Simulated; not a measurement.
# Straining LiCN (Pnma): density functionals against G0W0, part 2 of 3

Does the cheap functional get the change of gap under strain right for LiCN (Pnma)?

A semilocal functional, HSE06 and G0W0, plane waves, PAW. Known limits of the many-body steps: not at the basis limit; coarse k mesh.

So far. Step 9 (Hydrostatic -3.0 %: G0W0): The gap on the mesh goes from 5.44 eV to 9.20 eV, a correction of +3.76 eV. Between the two edge states, bare exchange in place of the xc potential would open the gap by 9.66 eV, and correlation takes back 5.91 eV. Step 10 (Hydrostatic -3.0 %: HSE06): The gap stands +1.65 eV against PBE, and the valence top moves to (0.000, 0.250, 0.000).

## Step 12: Hydrostatic -1.5 %: PBE

The input, input.yaml:

```yaml
crystal:
  lattice:
    - [8.59905, 0.0, 0.0]
    - [0.0, 3.67405, 0.0]
    - [0.0, 0.0, 6.4222]
  atoms:
    - { symbol: Li, position: [0.3734741232, 0.25, 0.4889761384] }
    - { symbol: Li, position: [0.6265258768, 0.75, 0.5110238616] }
    - { symbol: Li, position: [0.1265258768, 0.75, 0.9889761384] }
    - { symbol: Li, position: [0.8734741232, 0.25, 0.0110238616] }
    - { symbol: C, position: [0.1848916839, 0.25, 0.2806339058] }
    - { symbol: C, position: [0.8151083161, 0.75, 0.7193660942] }
    - { symbol: C, position: [0.3151083161, 0.75, 0.7806339058] }
    - { symbol: C, position: [0.6848916839, 0.25, 0.2193660942] }
    - { symbol: "N", position: [0.0853148822, 0.25, 0.1554265551] }
    - { symbol: "N", position: [0.9146851178, 0.75, 0.8445734449] }
    - { symbol: "N", position: [0.4146851178, 0.75, 0.6554265551] }
    - { symbol: "N", position: [0.5853148822, 0.25, 0.3445734449] }
kpoints:
  mp_grid: { grid: [4, 6, 4] }
  band_path:
    path:
      - [0.0, 0.0, 0.0]
      - [0.5, 0.0, 0.0]
      - [0.5, 0.5, 0.0]
      - [0.0, 0.5, 0.0]
      - [0.0, 0.0, 0.5]
      - [0.5, 0.0, 0.5]
      - [0.5, 0.5, 0.5]
      - [0.0, 0.5, 0.5]
    npoints: 1
hamiltonian:
  xc: pbe
  pseudopotentials: { kind: paw, paw: { folder: soft_1 } }
scf:
  occupations: { method: fermi_dirac, width: 0.02 }
  n_extra_bands: 8
output:
  eigenvalues: true
  forces: true
  stress: true
```

Started as:

```
$ dft run input.yaml --threads 2 --pin off --max-ram 92160MiB --backend cuda --events-out ev --progress --plain --runs-dir out --devices 1 --max-vram 13GiB
```

Elapsed: 7.6 s, on 1 × NVIDIA H100 80GB HBM3 (shared by 6 runs) with 2 threads of AMD EPYC 7R13 (Zen 3), shared host; peak memory 0.93 GiB.

Numbers from this step:

```
pressure             : 0.7318 GPa
gap                  : 5.523 eV
valence top at       : U
conduction bottom at : Γ
least direct gap     : 5.535 eV
```

The gap is indirect, with the least direct gap 0.011 eV higher.

## Step 13: Hydrostatic -1.5 %: G0W0

This step: G0W0 on PBE, plane waves, PAW; PAW set soft_1.

input.yaml, the sections that differ from step 12:

```yaml
kpoints:
  mp_grid: { grid: [2, 4, 2] }
scf:
  occupations: { method: fixed }
gw:
  n_empty_bands: 798
  ecut_chi: 140
  qp_bands: [v4, c4]
  qp_kpoints: band_edges
  screening: { model: contour_deformation }
# crystal, hamiltonian: as in step 12
# output: removed
```

It took 49 s on 1 × NVIDIA H100 80GB HBM3 (shared by 6 runs) with 2 threads; peak memory 2.7 GiB.

This step gave:

```
bands summed                                 : 822
RPA ε∞ on this mesh (eigenvalues)            : 1.826, 1.954, 1.992
plane waves in the screening matrix          : 763
G0W0 gap on the mesh                         : 9.351 eV
k of the valence top                         : -0.5, 0, -0.5
k of the conduction bottom                   : 0, 0, 0
starting gap on the mesh                     : 5.523 eV
least direct G0W0 gap on the computed points : 9.358 eV
```

The gap on the mesh goes from 5.52 eV to 9.35 eV, a correction of +3.83 eV. Between the two edge states, bare exchange in place of the xc potential would open the gap by 9.57 eV, and correlation takes back 5.74 eV.

## Step 14: Hydrostatic -1.5 %: HSE06

This step: DFT, HSE06, plane waves, PAW; PAW set soft_1.

Edit input.yaml of step 13 so:

```diff
@@ -20,4 +20,15 @@
   mp_grid: { grid: [2, 4, 2] }
+  band_path:
+    path:
+      - [0.0, 0.0, 0.0]
+      - [0.5, 0.0, 0.0]
+      - [0.5, 0.5, 0.0]
+      - [0.0, 0.5, 0.0]
+      - [0.0, 0.0, 0.5]
+      - [0.5, 0.0, 0.5]
+      - [0.5, 0.5, 0.5]
+      - [0.0, 0.5, 0.5]
+    npoints: 1
 hamiltonian:
-  xc: pbe
+  xc: hse06
   pseudopotentials: { kind: paw, paw: { folder: soft_1 } }
@@ -25,7 +36,4 @@
   occupations: { method: fixed }
-gw:
-  n_empty_bands: 798
-  ecut_chi: 140
-  qp_bands: [v4, c4]
-  qp_kpoints: band_edges
-  screening: { model: contour_deformation }
+  n_extra_bands: 8
+output:
+  eigenvalues: true
```

Run time: 38 s. Hardware: 1 × NVIDIA H100 80GB HBM3 (shared by 6 runs) with 2 threads; peak memory 1.3 GiB; 42 s of CPU time.

Numbers from this step:

* gap: 7.157 eV
* valence top at: U
* conduction bottom at: Γ
* least direct gap: 7.184 eV

The gap stands +1.63 eV against PBE.

## Step 15: Uniaxial along z +3.0 %: relaxing the ions

This step: DFT, PBE, plane waves, PAW; PAW set soft_1.

The cell differs from the one that the last finished run ended in (a 8.599 → 8.730 Å, b 3.674 → 3.730 Å, c 6.422 → 6.716 Å).

The input, input.yaml:

```yaml
crystal:
  lattice:
    - [8.73, 0.0, 0.0]
    - [0.0, 3.73, 0.0]
    - [0.0, 0.0, 6.7156]
  atoms:
    - { symbol: Li, position: [0.3762844264, 0.25, 0.4764143409] }
    - { symbol: Li, position: [0.6237155736, 0.75, 0.5235856591] }
    - { symbol: Li, position: [0.1237155736, 0.75, 0.9764143409] }
    - { symbol: Li, position: [0.8762844264, 0.25, 0.0235856591] }
    - { symbol: C, position: [0.1940696369, 0.25, 0.2628939568] }
    - { symbol: C, position: [0.8059303631, 0.75, 0.7371060432] }
    - { symbol: C, position: [0.3059303631, 0.75, 0.7628939568] }
    - { symbol: C, position: [0.6940696369, 0.25, 0.2371060432] }
    - { symbol: "N", position: [0.0940850567, 0.25, 0.1422229308] }
    - { symbol: "N", position: [0.9059149433, 0.75, 0.8577770692] }
    - { symbol: "N", position: [0.4059149433, 0.75, 0.6422229308] }
    - { symbol: "N", position: [0.5940850567, 0.25, 0.3577770692] }
kpoints:
  mp_grid: { grid: [2, 6, 4] }
hamiltonian:
  xc: pbe
  pseudopotentials: { kind: paw, paw: { folder: soft_1 } }
scf:
  occupations: { method: fermi_dirac, width: 0.02 }
relax:
  f_tol: 0.01
```

It took 12 s on 1 × NVIDIA H100 80GB HBM3 (shared by 6 runs) with 2 threads; peak memory 0.96 GiB.

The steps of the relaxation:

| step | energy less that of the first step (eV) | largest force component (eV/Å) |
| --- | --- | --- |
| 1 | 0.0000 | 1.1262 |
| 2 | -0.0508 | 0.1229 |
| 3 | -0.0538 | 0.0477 |
| 4 | -0.0570 | 0.0654 |
| 5 | -0.0576 | 0.0356 |
| 6 | -0.0577 | 0.0098 |
| 7 | -0.0577 | 0.0099 |

The run keeps the 8 symmetry operations that it works with, so distortions that break them were not tested.

The atoms that moved most (Å):

| atom | dx | dy | dz | length |
| --- | --- | --- | --- | --- |
| C7 | -0.054 | 0.000 | -0.091 | 0.106 |
| C5 | 0.054 | 0.000 | -0.091 | 0.106 |
| C8 | 0.054 | 0.000 | 0.091 | 0.106 |
| C6 | -0.054 | 0.000 | 0.091 | 0.106 |
| N10 | -0.062 | 0.000 | 0.077 | 0.099 |
| N12 | 0.062 | 0.000 | 0.077 | 0.099 |
| N9 | 0.062 | 0.000 | -0.077 | 0.099 |
| N11 | -0.062 | 0.000 | -0.077 | 0.099 |

## Step 16: Uniaxial along z +3.0 %: PBE

The input, input.yaml:

```yaml
crystal:
  lattice:
    - [8.73, 0.0, 0.0]
    - [0.0, 3.73, 0.0]
    - [0.0, 0.0, 6.7156]
  atoms:
    - { symbol: Li, position: [0.3767510187, 0.25, 0.4667009321] }
    - { symbol: Li, position: [0.6232489813, 0.75, 0.5332990679] }
    - { symbol: Li, position: [0.1232489813, 0.75, 0.9667009321] }
    - { symbol: Li, position: [0.8767510187, 0.25, 0.0332990679] }
    - { symbol: C, position: [0.2002356635, 0.25, 0.2492693642] }
    - { symbol: C, position: [0.7997643365, 0.75, 0.7507306358] }
    - { symbol: C, position: [0.2997643365, 0.75, 0.7492693642] }
    - { symbol: C, position: [0.7002356635, 0.25, 0.2507306358] }
    - { symbol: "N", position: [0.1011445653, 0.25, 0.1307499005] }
    - { symbol: "N", position: [0.8988554347, 0.75, 0.8692500995] }
    - { symbol: "N", position: [0.3988554347, 0.75, 0.6307499005] }
    - { symbol: "N", position: [0.6011445653, 0.25, 0.3692500995] }
kpoints:
  mp_grid: { grid: [4, 6, 4] }
  band_path:
    path:
      - [0.0, 0.0, 0.0]
      - [0.5, 0.0, 0.0]
      - [0.5, 0.5, 0.0]
      - [0.0, 0.5, 0.0]
      - [0.0, 0.0, 0.5]
      - [0.5, 0.0, 0.5]
      - [0.5, 0.5, 0.5]
      - [0.0, 0.5, 0.5]
    npoints: 1
hamiltonian:
  xc: pbe
  pseudopotentials: { kind: paw, paw: { folder: soft_1 } }
scf:
  occupations: { method: fermi_dirac, width: 0.02 }
  n_extra_bands: 8
output:
  eigenvalues: true
  forces: true
  stress: true
```

It took 11 s on 1 × NVIDIA H100 80GB HBM3 (shared by 6 runs) with 2 threads; peak memory 0.94 GiB.

This step gave:

```yaml
pressure: 0.01827 GPa
gap: 5.672 eV
valence_top_at: Γ
conduction_bottom_at: Γ
least_direct_gap: 5.672 eV
```

The gap is direct, at Γ.

## Step 17: Uniaxial along z +3.0 %: G0W0

This step: G0W0 on PBE, plane waves, PAW; PAW set soft_1.

input.yaml, the sections that differ from step 16:

```yaml
kpoints:
  mp_grid: { grid: [2, 4, 2] }
scf:
  occupations: { method: fixed }
gw:
  n_empty_bands: 798
  ecut_chi: 140
  qp_bands: [v4, c4]
  qp_kpoints: band_edges
  screening: { model: contour_deformation }
# crystal, hamiltonian: as in step 16
# output: removed
```

Run time: 44 s. Hardware: 1 × NVIDIA H100 80GB HBM3 (shared by 6 runs) with 2 threads; peak memory 2.9 GiB; 64 s of CPU time.

Numbers from this step:

- bands summed: 822
- RPA ε∞ on this mesh (eigenvalues): 1.769, 1.880, 1.912
- plane waves in the screening matrix: 835
- G0W0 gap on the mesh: 9.633 eV
- k of the valence top: 0, 0, 0
- k of the conduction bottom: 0, 0, 0
- starting gap on the mesh: 5.672 eV
- least direct G0W0 gap on the computed points: 9.633 eV

The gap on the mesh goes from 5.67 eV to 9.63 eV, a correction of +3.96 eV. Between the two edge states, bare exchange in place of the xc potential would open the gap by 9.72 eV, and correlation takes back 5.75 eV.

## Step 18: Uniaxial along z +3.0 %: HSE06

This step: DFT, HSE06, plane waves, PAW; PAW set soft_1.

Edit input.yaml of step 17 so:

```diff
@@ -20,4 +20,15 @@
   mp_grid: { grid: [2, 4, 2] }
+  band_path:
+    path:
+      - [0.0, 0.0, 0.0]
+      - [0.5, 0.0, 0.0]
+      - [0.5, 0.5, 0.0]
+      - [0.0, 0.5, 0.0]
+      - [0.0, 0.0, 0.5]
+      - [0.5, 0.0, 0.5]
+      - [0.5, 0.5, 0.5]
+      - [0.0, 0.5, 0.5]
+    npoints: 1
 hamiltonian:
-  xc: pbe
+  xc: hse06
   pseudopotentials: { kind: paw, paw: { folder: soft_1 } }
@@ -25,7 +36,8 @@
   occupations: { method: fixed }
-gw:
-  n_empty_bands: 798
-  ecut_chi: 140
-  qp_bands: [v4, c4]
-  qp_kpoints: band_edges
-  screening: { model: contour_deformation }
+  n_extra_bands: 8
+output:
+  eigenvalues: true
+  write_density: true
+  write_potential: true
+  elf: true
+  volumetric_format: npy
```

Run time: 30 s. Hardware: 1 × NVIDIA H100 80GB HBM3 (shared by 6 runs) with 2 threads; peak memory 1.3 GiB.

This step gave:

```
gap                  : 7.347 eV
valence top at       : Γ
conduction bottom at : Γ
least direct gap     : 7.347 eV
```

The gap stands +1.68 eV against PBE.

## Step 19: Biaxial in xy +2.0 %: relaxing the ions

This step: DFT, PBE, plane waves, PAW; PAW set soft_1.

The cell differs from the one that the last finished run ended in (a 8.730 → 8.905 Å, b 3.730 → 3.805 Å, c 6.716 → 6.520 Å).

The input, input.yaml:

```yaml
crystal:
  lattice:
    - [8.9046, 0.0, 0.0]
    - [0.0, 3.8046, 0.0]
    - [0.0, 0.0, 6.52]
  atoms:
    - { symbol: Li, position: [0.3762844264, 0.25, 0.4764143409] }
    - { symbol: Li, position: [0.6237155736, 0.75, 0.5235856591] }
    - { symbol: Li, position: [0.1237155736, 0.75, 0.9764143409] }
    - { symbol: Li, position: [0.8762844264, 0.25, 0.0235856591] }
    - { symbol: C, position: [0.1940696369, 0.25, 0.2628939568] }
    - { symbol: C, position: [0.8059303631, 0.75, 0.7371060432] }
    - { symbol: C, position: [0.3059303631, 0.75, 0.7628939568] }
    - { symbol: C, position: [0.6940696369, 0.25, 0.2371060432] }
    - { symbol: "N", position: [0.0940850567, 0.25, 0.1422229308] }
    - { symbol: "N", position: [0.9059149433, 0.75, 0.8577770692] }
    - { symbol: "N", position: [0.4059149433, 0.75, 0.6422229308] }
    - { symbol: "N", position: [0.5940850567, 0.25, 0.3577770692] }
kpoints:
  mp_grid: { grid: [2, 6, 4] }
hamiltonian:
  xc: pbe
  pseudopotentials: { kind: paw, paw: { folder: soft_1 } }
scf:
  occupations: { method: fermi_dirac, width: 0.02 }
relax:
  f_tol: 0.01
```

The job ended after 14 s (1 × NVIDIA H100 80GB HBM3 (shared by 6 runs) with 2 threads; peak memory 0.96 GiB).

The steps of the relaxation:

| step | energy less that of the first step (eV) | largest force component (eV/Å) |
| --- | --- | --- |
| 1 | 0.0000 | 0.9062 |
| 2 | -0.0335 | 0.0642 |
| 3 | -0.0366 | 0.0409 |
| 4 | -0.0392 | 0.0239 |
| 5 | -0.0393 | 0.0127 |
| 6 | -0.0394 | 0.0044 |

Forces are held to the 8 operations that the run works with; a distortion that breaks them can't arise in this run.

The atoms that moved most (Å):

| atom | dx | dy | dz | length |
| --- | --- | --- | --- | --- |
| C8 | 0.054 | 0.000 | 0.091 | 0.106 |
| C7 | -0.054 | 0.000 | -0.091 | 0.106 |
| C5 | 0.054 | 0.000 | -0.091 | 0.106 |
| C6 | -0.054 | 0.000 | 0.091 | 0.106 |
| N9 | 0.045 | 0.000 | -0.061 | 0.076 |
| N11 | -0.045 | 0.000 | -0.061 | 0.076 |
| N10 | -0.045 | 0.000 | 0.061 | 0.076 |
| N12 | 0.045 | 0.000 | 0.061 | 0.076 |

The relaxed structure:

```cif
data_structure
_symmetry_space_group_name_H-M 'P 1'
_symmetry_Int_Tables_number 1
_cell_length_a 8.9046
_cell_length_b 3.8046
_cell_length_c 6.5200
_cell_angle_alpha 90.000
_cell_angle_beta 90.000
_cell_angle_gamma 90.000
_cell_volume 220.89
loop_
_atom_site_label
_atom_site_type_symbol
_atom_site_fract_x
_atom_site_fract_y
_atom_site_fract_z
_atom_site_occupancy
Li1 Li 0.37900 0.25000 0.46611 1
Li2 Li 0.62100 0.75000 0.53389 1
Li3 Li 0.12100 0.75000 0.96611 1
Li4 Li 0.87900 0.25000 0.03389 1
C5 C 0.20017 0.25000 0.24898 1
C6 C 0.79983 0.75000 0.75102 1
C7 C 0.29983 0.75000 0.74898 1
C8 C 0.70017 0.25000 0.25102 1
N9 N 0.09919 0.25000 0.13280 1
N10 N 0.90081 0.75000 0.86720 1
N11 N 0.40081 0.75000 0.63280 1
N12 N 0.59919 0.25000 0.36720 1
```

## Step 20: Biaxial in xy +2.0 %: PBE

The input, input.yaml:

```yaml
crystal:
  lattice:
    - [8.9046, 0.0, 0.0]
    - [0.0, 3.8046, 0.0]
    - [0.0, 0.0, 6.52]
  atoms:
    - { symbol: Li, position: [0.379001168, 0.25, 0.4661108654] }
    - { symbol: Li, position: [0.620998832, 0.75, 0.5338891346] }
    - { symbol: Li, position: [0.120998832, 0.75, 0.9661108654] }
    - { symbol: Li, position: [0.879001168, 0.25, 0.0338891346] }
    - { symbol: C, position: [0.2001704487, 0.25, 0.2489786993] }
    - { symbol: C, position: [0.7998295513, 0.75, 0.7510213007] }
    - { symbol: C, position: [0.2998295513, 0.75, 0.7489786993] }
    - { symbol: C, position: [0.7001704487, 0.25, 0.2510213007] }
    - { symbol: "N", position: [0.0991853242, 0.25, 0.132798793] }
    - { symbol: "N", position: [0.9008146758, 0.75, 0.867201207] }
    - { symbol: "N", position: [0.4008146758, 0.75, 0.632798793] }
    - { symbol: "N", position: [0.5991853242, 0.25, 0.367201207] }
kpoints:
  mp_grid: { grid: [4, 6, 4] }
  band_path:
    path:
      - [0.0, 0.0, 0.0]
      - [0.5, 0.0, 0.0]
      - [0.5, 0.5, 0.0]
      - [0.0, 0.5, 0.0]
      - [0.0, 0.0, 0.5]
      - [0.5, 0.0, 0.5]
      - [0.5, 0.5, 0.5]
      - [0.0, 0.5, 0.5]
    npoints: 1
hamiltonian:
  xc: pbe
  pseudopotentials: { kind: paw, paw: { folder: soft_1 } }
scf:
  occupations: { method: fermi_dirac, width: 0.02 }
  n_extra_bands: 8
output:
  eigenvalues: true
  forces: true
  stress: true
  write_density: true
  write_potential: true
  elf: true
  volumetric_format: npy
```

It took 11 s on 1 × NVIDIA H100 80GB HBM3 (shared by 6 runs) with 2 threads; peak memory 1 GiB; 7.3 s of CPU time.

Numbers from this step:

```
pressure             : -0.2402 GPa
gap                  : 5.568 eV
valence top at       : Γ
conduction bottom at : Γ
least direct gap     : 5.568 eV
```

The gap is direct, at Γ.

## Step 21: Biaxial in xy +2.0 %: G0W0

This step: G0W0 on PBE, plane waves, PAW; PAW set soft_1.

input.yaml, the sections that differ from step 20:

```yaml
kpoints:
  mp_grid: { grid: [2, 4, 2] }
scf:
  occupations: { method: fixed }
gw:
  n_empty_bands: 798
  ecut_chi: 140
  qp_bands: [v4, c4]
  qp_kpoints: band_edges
  screening: { model: contour_deformation }
# crystal, hamiltonian: as in step 20
# output: removed
```

Run time: 38 s. Hardware: 1 × NVIDIA H100 80GB HBM3 (shared by 6 runs) with 2 threads; peak memory 2.9 GiB.

This step gave:

* bands summed: 822
* RPA ε∞ on this mesh (eigenvalues): 1.764, 1.857, 1.921
* plane waves in the screening matrix: 847
* G0W0 gap on the mesh: 9.517 eV
* k of the valence top: 0, 0, 0
* k of the conduction bottom: 0, 0, 0
* starting gap on the mesh: 5.568 eV
* least direct G0W0 gap on the computed points: 9.517 eV

The gap on the mesh goes from 5.57 eV to 9.52 eV, a correction of +3.95 eV. Between the two edge states, bare exchange in place of the xc potential would open the gap by 9.66 eV, and correlation takes back 5.71 eV.

## Step 22: Biaxial in xy +2.0 %: HSE06

This step: DFT, HSE06, plane waves, PAW; PAW set soft_1.

Edit input.yaml of step 21 so:

```diff
@@ -20,4 +20,15 @@
   mp_grid: { grid: [2, 4, 2] }
+  band_path:
+    path:
+      - [0.0, 0.0, 0.0]
+      - [0.5, 0.0, 0.0]
+      - [0.5, 0.5, 0.0]
+      - [0.0, 0.5, 0.0]
+      - [0.0, 0.0, 0.5]
+      - [0.5, 0.0, 0.5]
+      - [0.5, 0.5, 0.5]
+      - [0.0, 0.5, 0.5]
+    npoints: 1
 hamiltonian:
-  xc: pbe
+  xc: hse06
   pseudopotentials: { kind: paw, paw: { folder: soft_1 } }
@@ -25,7 +36,4 @@
   occupations: { method: fixed }
-gw:
-  n_empty_bands: 798
-  ecut_chi: 140
-  qp_bands: [v4, c4]
-  qp_kpoints: band_edges
-  screening: { model: contour_deformation }
+  n_extra_bands: 8
+output:
+  eigenvalues: true
```

It took 30 s on 1 × NVIDIA H100 80GB HBM3 (shared by 6 runs) with 2 threads; peak memory 1.3 GiB.

Numbers from this step:

```
gap                  : 7.234 eV
valence top at       : Γ
conduction bottom at : Γ
least direct gap     : 7.234 eV
```

The gap stands +1.67 eV against PBE.

## Step 23: Uniaxial along x +0.5 %: relaxing the ions

This step: DFT, PBE, plane waves, PAW; PAW set soft_1.

The cell differs from the one that the last finished run ended in (a 8.905 → 8.774 Å, b 3.805 → 3.730 Å).

The input, input.yaml:

```yaml
crystal:
  lattice:
    - [8.77365, 0.0, 0.0]
    - [0.0, 3.73, 0.0]
    - [0.0, 0.0, 6.52]
  atoms:
    - { symbol: Li, position: [0.3762844264, 0.25, 0.4764143409] }
    - { symbol: Li, position: [0.6237155736, 0.75, 0.5235856591] }
    - { symbol: Li, position: [0.1237155736, 0.75, 0.9764143409] }
    - { symbol: Li, position: [0.8762844264, 0.25, 0.0235856591] }
    - { symbol: C, position: [0.1940696369, 0.25, 0.2628939568] }
    - { symbol: C, position: [0.8059303631, 0.75, 0.7371060432] }
    - { symbol: C, position: [0.3059303631, 0.75, 0.7628939568] }
    - { symbol: C, position: [0.6940696369, 0.25, 0.2371060432] }
    - { symbol: "N", position: [0.0940850567, 0.25, 0.1422229308] }
    - { symbol: "N", position: [0.9059149433, 0.75, 0.8577770692] }
    - { symbol: "N", position: [0.4059149433, 0.75, 0.6422229308] }
    - { symbol: "N", position: [0.5940850567, 0.25, 0.3577770692] }
kpoints:
  mp_grid: { grid: [2, 6, 4] }
hamiltonian:
  xc: pbe
  pseudopotentials: { kind: paw, paw: { folder: soft_1 } }
scf:
  occupations: { method: fermi_dirac, width: 0.02 }
relax:
  f_tol: 0.01
```

Elapsed: 11 s, on 1 × NVIDIA H100 80GB HBM3 (shared by 6 runs) with 2 threads; peak memory 0.96 GiB.

Step by step:

| step | energy less that of the first step (eV) | largest force component (eV/Å) |
| --- | --- | --- |
| 1 | 0.0000 | 0.2314 |
| 2 | -0.0021 | 0.0155 |
| 3 | -0.0023 | 0.0102 |
| 4 | -0.0024 | 0.0052 |

The run keeps the 8 symmetry operations that it works with, so distortions that break them were not tested.

The atoms that moved most (Å):

| atom | dx | dy | dz | length |
| --- | --- | --- | --- | --- |
| C5 | 0.008 | 0.000 | -0.014 | 0.017 |
| C8 | 0.008 | 0.000 | 0.014 | 0.017 |
| C7 | -0.008 | 0.000 | -0.014 | 0.017 |
| C6 | -0.008 | 0.000 | 0.014 | 0.017 |
| Li2 | -0.004 | 0.000 | 0.014 | 0.014 |
| Li4 | 0.004 | 0.000 | 0.014 | 0.014 |
| Li1 | 0.004 | 0.000 | -0.014 | 0.014 |
| Li3 | -0.004 | 0.000 | -0.014 | 0.014 |

(Part 2 of 3 ends here.)

[Paths, hosts, dates, memory and timing lines, banners, echoed tables and standing remarks are left out of the program output.]

[Logs are printed without paths, hosts, clocks, repeated set-up lines and the standing remarks that a program may print on its own settings, such as how far it seeks lower states.]

[Runs of the session that timed out or met a known fault of the program may be left out.]

[Cells called generated may have been cut or substituted from an entry of the Crystallography Open Database or the Materials Project.]

[Hosts, paths, dates, database ids (printed as entryN), source tags and the programs' standing remarks are cut or masked in the printed files.]
